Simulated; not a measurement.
Records of electronic-structure calculations.

```cif
data_zn4se3s
_symmetry_space_group_name_H-M 'P-43m'
_symmetry_Int_Tables_number 215
_cell_length_a 5.6033
_cell_length_b 5.6033
_cell_length_c 5.6033
_cell_angle_alpha 90.000
_cell_angle_beta 90.000
_cell_angle_gamma 90.000
_cell_volume 175.92
loop_
_atom_site_label
_atom_site_type_symbol
_atom_site_symmetry_multiplicity
_atom_site_Wyckoff_symbol
_atom_site_fract_x
_atom_site_fract_y
_atom_site_fract_z
_atom_site_occupancy
Zn1 Zn 4 e 0.75659 0.75659 0.75659 1
S1 S 1 a 0.00000 0.00000 0.00000 1
Se1 Se 3 c 0.50000 0.50000 0.00000 1
_calc_subject 'Effective band structure of Zn4Se3S (Se on 75 % of the S sites, one arrangement)'
_calc_method 'DFT, LDA, plane-wave PAW, scalar-relativistic; PAW set soft_1'
_calc_program 'unnamed code'
_calc_settings_of_one_run 'cutoff 420 eV, 4×4×4 k-mesh, Fermi-Dirac occupations, smearing width 0.02 eV, photon energies (21.2, 150, 1486.7, 8047.8) eV, gaussian fwhm 0.35 eV, lorentzian fwhm at zero 0.2 eV, lorentzian slope 0.05 eV per eV, sample temperature 20 K, light unpolarised, analyser angle 54.7 deg from the beam (unpolarised) or the polarisation (linear), emission gaussian fwhm 0.8 eV, DOS method Gaussian, spectral half width 0.2 eV, supercell matrix ([2, 0, 0], [0, 2, 0], [0, 0, 2]), paw, PAW set soft 1'
_calc_cost '2 runs, 1.8 min in all on 4 threads of Arm Neoverse V1, shared host (the runs of this entry)'
_calc_notes 'The structure was built from a prototype and need not be the compound’s stable phase. Semilocal Kohn–Sham gaps are too small.'
_calc_least_gap_of_the_main_run_on_its_meshes_and_path '1.18 eV'
_calc_valence_top_among_the_solved_points '0.00 eV, weight 0.96 at (0.00, 0.00, 0.00) of the small cell's zone'
_calc_conduction_bottom_among_the_solved_points '1.18 eV, weight 0.98 at (0.00, 0.00, 0.00) of the small cell's zone'
_calc_weight_of_the_stored_levels_near_the_edges_6_ev_each_way_at_most_held_by_levels_of_under_half_a_state '13 %, in 6.5 levels a point'
_calc_strongest_listed_peak_within_13_ev_of_the_zero_at_1486p7_ev '6.3 eV binding, mostly Zn 3d'
_calc_strongest_listed_peak_within_13_ev_of_the_zero_at_21p2_ev '6.4 eV binding, mostly Zn 3d'
_calc_zn_3d_centre_of_the_filled_part '-6.28 eV (10.0 states an atom)'
```

[Logs are printed without paths, hosts, clocks, repeated set-up lines and the standing remarks that a program may print on its own settings, such as how far it seeks lower states.]

[Hosts, paths, dates, database ids (printed as entryN), source tags and the programs' standing remarks are cut or masked in the printed files.]

[Maps of the electrostatic potential energy from the program leave out the sawtooth potential of an applied field or a dipole correction, so their vacuum need not be flat; work functions include it.]
